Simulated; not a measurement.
# KCl (001) on ZrN(001): work function and capacitance, part 5 of 5

Wanted: Δφ, ε and EOT of KCl (001) on ZrN(001).

Plane-wave DFT, LDA, built-in PAW.

So far, work function, upper face (eV): step 2 (the bare metal) 2.69; step 3 (18 atoms, units 1) 1.85; step 6 (20 atoms, units 2) 1.69; step 9 (22 atoms, units 3) 1.63; step 12 (26 atoms, units 5) 1.70.

## (16) A changed input

This step: plane-wave DFT, LDA, built-in PAW.

System of this step: 1 unit of KCl (001) on ZrN(001). The cell holds 18 atoms: 8 Zr, 8 N, 1 K and 1 Cl. Its edges and angles: a = 4.448 Å, b = 4.448 Å, c = 27.941 Å, α = 90.0°, β = 90.0°, γ = 90.0°. Regions: metal, 16 atoms (8 Zr and 8 N); film, 2 atoms (1 K and 1 Cl). Vacuum lies along c.

A run with a changed input: it repeats the earlier run at 0.1 V/Å, 1 unit with scf.mixing.algorithm to msr1, scf.mixing.beta to 0.3 and scf.mixing.ndim to 16.

input.yaml reads:

```yaml
crystal:
  lattice:
    - [4.44770165, 0.0, 0.0]
    - [0.0, 4.44770165, 0.0]
    - [0.0, 0.0, 27.9414997486]
  atoms:
    - { symbol: Zr, position: [0.0, 0.5, 0.3221015365] }
    - { symbol: Zr, position: [0.5, 0.0, 0.3221015365] }
    - { symbol: "N", position: [0.0, 0.0, 0.3221015365] }
    - { symbol: "N", position: [0.5, 0.5, 0.3221015365] }
    - { symbol: Zr, position: [0.0, 0.0, 0.4060030189] }
    - { symbol: Zr, position: [0.5, 0.5, 0.4060030189] }
    - { symbol: "N", position: [0.0, 0.5, 0.4060030189] }
    - { symbol: "N", position: [0.5, 0.0, 0.4060030189] }
    - { symbol: Zr, position: [0.0, 0.5, 0.4877008615] }
    - { symbol: Zr, position: [0.5, 0.0, 0.4877008615] }
    - { symbol: "N", position: [0.0, 0.0, 0.4886959595] }
    - { symbol: "N", position: [0.5, 0.5, 0.4871161927] }
    - { symbol: Zr, position: [0.0, 0.0, 0.5693141692] }
    - { symbol: Zr, position: [0.5, 0.5, 0.5640105428] }
    - { symbol: "N", position: [0.0, 0.5, 0.5704278423] }
    - { symbol: "N", position: [0.5, 0.0, 0.5704278423] }
    - { symbol: K, position: [0.5, 0.5, 0.6814470705] }
    - { symbol: Cl, position: [0.0, 0.0, 0.6702678713] }
kpoints:
  mp_grid: { grid: [8, 8, 1] }
hamiltonian:
  xc: lda
scf:
  occupations: { method: fermi_dirac, width: 0.1 }
  convergence: { dr2_threshold: 1.0e-10 }
  mixing: { algorithm: msr1, beta: 0.3, ndim: 16 }
efield:
  axis: 3
  dipole_correction: true
  ramp_position: 0.97
  ramp_width: 0.06
  amplitude: 0.1
output:
  write_potential: true
  write_density: true
  volumetric_format: npy
```

Started as:

```console
> dft run input.yaml --threads 4 --pin off --max-ram 12288MiB --backend cpu --events-out ev --progress --plain --runs-dir out
```

Numbers of over 12 decimals in the logs are rounded to 6 here.

Log:

```text
[...]
Crystal: 18 atoms, lattice volume = 552.740 Å³
Basis set: ecut = 420 eV, 10885 PW (Γ)
Bands: 94, of which v1, the nominal top of the filled ones, is band 76 counted from 1 (75 counted from 0)
Symmetry: 8 space group operations
[...]
k-points: 15 of 64
[...]
SCF iter   1: F=—  HF=-38204.268293 eV  |F-HF|=—  |Δ(HF+E_count)|=         —  Δρ=9.50e-2  dr2=9.41e1  ethr=3.10e-3  p=0.146 e·Å  D=4.79e-2 V/Å  ΔV_dip=-1.34 eV  dr2_dipole=6.07e-1  V_vac-E_F(+/−)=9.01/7.78 eV  ⟨swp⟩=7.5  Hψ=6504  notcnv=0  defer=16
[...]
SCF iter  17: F=-38182.059856 eV  HF=-38182.059856 eV  |F-HF|=2.91e-11  |Δ(HF+E_count)|=  2.91e-11  Δρ=2.47e-8  dr2=6.14e-12  ethr=1.00e-12  p=0.310 e·Å  D=1.02e-1 V/Å  ΔV_dip=-2.84 eV  dr2_dipole=1.22e-12  V_vac-E_F(+/−)=2.25/2.52 eV  ⟨swp⟩=21.7  Hψ=6465  notcnv=0
SCF 1 converged in 17 iterations: F = -38182.059856 eV  dr2 = 6.14e-12
[...]
SCF converged after 17 iterations
Free energy (F): -38182.059856 eV
[...]
Internal energy: -38181.807733 eV  (E = F + TS)
E sigma→0 (E₀):  -38181.933795 eV
Entropy (-TS):   -0.252123 eV (-14.007 meV/atom)
Fermi energy:    5.377736 eV
Dipole field:    D = 0.101611 V/Å  (p = 0.310384 e·Å, saw-weighted, corrected)
Work function:   not extracted (applied field tilts the vacuum); planar V_es + V_field profile in the machine report
[...]
--- Band table (eV; the first three rows and the last of 15) ---
  k-point 0: bands = [... 72 lower, 2.9337, 2.9337, 3.0690, 3.0690, 3.5953, 4.4276, 4.6504, 4.6504, ... 14 higher]
  k-point 1: bands = [... 72 lower, 2.9311, 3.0772, 3.2944, 3.5438, 4.2135, 4.6995, 4.8766, 4.8798, ... 14 higher]
  k-point 2: bands = [... 72 lower, 3.0629, 4.0843, 4.2447, 4.6157, 4.8359, 4.9904, 5.2989, 5.4272, ... 14 higher]
  k-point 14: bands = [... 72 lower, 6.0008, 6.6421, 6.6421, 7.4120, 7.6225, 7.6225, 7.6761, 7.6921, ... 14 higher]
```

The job ended after 51 s (4 threads of Arm Neoverse V2, shared host; peak memory 1.8 GiB; 3.3 min of CPU time).

Numbers from this step:

```yaml
energy_at_zero_smearing: -38181.9338 eV
dipole_along_the_normal: 0.3104 e·Å
```

| quantity | this run | earlier run | difference |
| --- | --- | --- | --- |
| dipole along the normal (e·Å) | 0.3104 | 0.3104 | -3.2e-6 |

The dipole moves by under 0.5 % or 5e-5 e·Å. The run took 17 SCF cycles against 27.

## (17) A changed input

An input spoilt on purpose, to show how the run answers: it repeats the earlier run at 0.1 V/Å, 1 unit with efield.ramp_position from 0.97 to 0.463, and scf.max_iter set to 80.

input.yaml, as its differences from that of step 16:

```diff
@@ -31,3 +31,3 @@
   convergence: { dr2_threshold: 1.0e-10 }
-  mixing: { algorithm: msr1, beta: 0.3, ndim: 16 }
+  max_iter: 80
 efield:
@@ -35,3 +35,3 @@
   dipole_correction: true
-  ramp_position: 0.97
+  ramp_position: 0.463
   ramp_width: 0.06
```

Log:

```text
Engine: dft, aarch64-unknown-linux-gnu
Pseudopotentials: kind: paw
Pseudopotential: Zr, paw, valence charge 12, recommended cutoff 420 eV (normal), Zr.paw
Pseudopotential: N, paw, valence charge 5, recommended cutoff 420 eV (normal), N.paw
Pseudopotential: K, paw, valence charge 9, recommended cutoff 420 eV (normal), K.paw
Pseudopotential: Cl, paw, valence charge 7, recommended cutoff 420 eV (normal), Cl.paw
Functional definition: SPW92
  exchange = slater_x
  correlation = pw_c
Crystal: 18 atoms, lattice volume = 552.740 Å³
Basis set: ecut = 420 eV, 10885 PW (Γ)
Bands: 94, of which v1, the nominal top of the filled ones, is band 76 counted from 1 (75 counted from 0)
Symmetry: 8 space group operations
Space group: P4mm (ITA 99), of the structure as read, at distance tolerance 8.2e-5 Å
k-points: 15 of 64
Non-local potential: Zr, projectors of the file, l = 0: 3, l = 1: 2, l = 2: 2, l = 3: 2
Non-local potential: N, projectors of the file, l = 0: 2, l = 1: 2, l = 2: 1
Non-local potential: K, projectors of the file, l = 0: 3, l = 1: 2, l = 2: 2
Non-local potential: Cl, projectors of the file, l = 0: 2, l = 1: 2, l = 2: 2
PAW form: soft (Blöchl's): semilocal exchange-correlation on the pseudo side does not see the compensation charge
PAW frozen core: Zr, regenerated for the run's functional, and the local potential with it (the file was generated under x = pbe(κ = 0.804, μ = 0.219515), c = pbe(β = 0.066725))
PAW frozen core: N, regenerated for the run's functional, and the local potential with it (the file was generated under x = pbe(κ = 0.804, μ = 0.219515), c = pbe(β = 0.066725))
PAW frozen core: K, regenerated for the run's functional, and the local potential with it (the file was generated under x = pbe(κ = 0.804, μ = 0.219515), c = pbe(β = 0.066725))
PAW frozen core: Cl, regenerated for the run's functional, and the local potential with it (the file was generated under x = pbe(κ = 0.804, μ = 0.219515), c = pbe(β = 0.066725))
PAW one-centre angular grid: Zr, 590 points (default); XC on 64 Gauss nodes
PAW one-centre angular grid: N, 110 points (default); XC on 64 Gauss nodes
PAW one-centre angular grid: K, 110 points (default); XC on 64 Gauss nodes
PAW one-centre angular grid: Cl, 110 points (default); XC on 64 Gauss nodes
Initial density: superposition of atomic densities (neutral atoms: chi_scale 0, normalization atom, screened)
Initial wavefunctions: pseudopotential atomic-orbital guess
Functional: x = slater, c = lda
Error: efield: ion 8 (Zr) at fractional coordinate 0.4877 along the field axis lies inside the sawtooth ramp with 2 of the planes that the density is read on at each end, [0.4526, 0.5334] — the ramp must sit in vacuum (an ion there feels the fictitious reversed slope); set or move the ramp (efield.ramp_position / ramp_width) or move the geometry
```

Run time: 0.28 s. Hardware: 4 threads; peak memory 0.7 GiB.

The program refused the input before any cycle.

The program's message: “Error: efield: ion 8 (Zr) at fractional coordinate 0.4877 along the field axis lies inside the sawtooth ramp with 2 of the planes that the density is read on at each end, [0.4526, 0.5334] — the ramp m …”

The fault put into the input: the ramp among the atoms.

## (18) Summary of results

- work function of the strained metal: 2.69 eV
- work function with 1 unit: 1.85 eV
- work function with 2 units: 1.69 eV
- work function with 3 units: 1.63 eV
- work function with 5 units: 1.70 eV

The thickest film changes the work function by -0.99 eV, to 1.70 eV; no ε of the film was obtained. The change is set by the first layers and then levels off. A fall is what compression of the metal's electron tail, or electrons passing from film to metal, would give. In some field runs the program warns of electrons in the vacuum, so the response of those films is left out. Film thickness counts from the metal's top layer to the film's top atom, and the fit includes the thinnest film, which has no interior. The metal is strained by -2.9 % against its tabulated lattice to fit the film, and one registry was run. In 1 run of the series (-0.1 V/Å) the program warns that electrons reach the sawtooth's ramp, which makes dipole and work function less sure.

[Logs are printed without paths, hosts, clocks, repeated set-up lines and the standing remarks that a program may print on its own settings, such as how far it seeks lower states.]

[Hosts, paths, dates, database ids (printed as entryN), source tags and the programs' standing remarks are cut or masked in the printed files.]

[Maps of the electrostatic potential energy from the program leave out the sawtooth potential of an applied field or a dipole correction, so their vacuum need not be flat; planar profiles and work functions include it.]
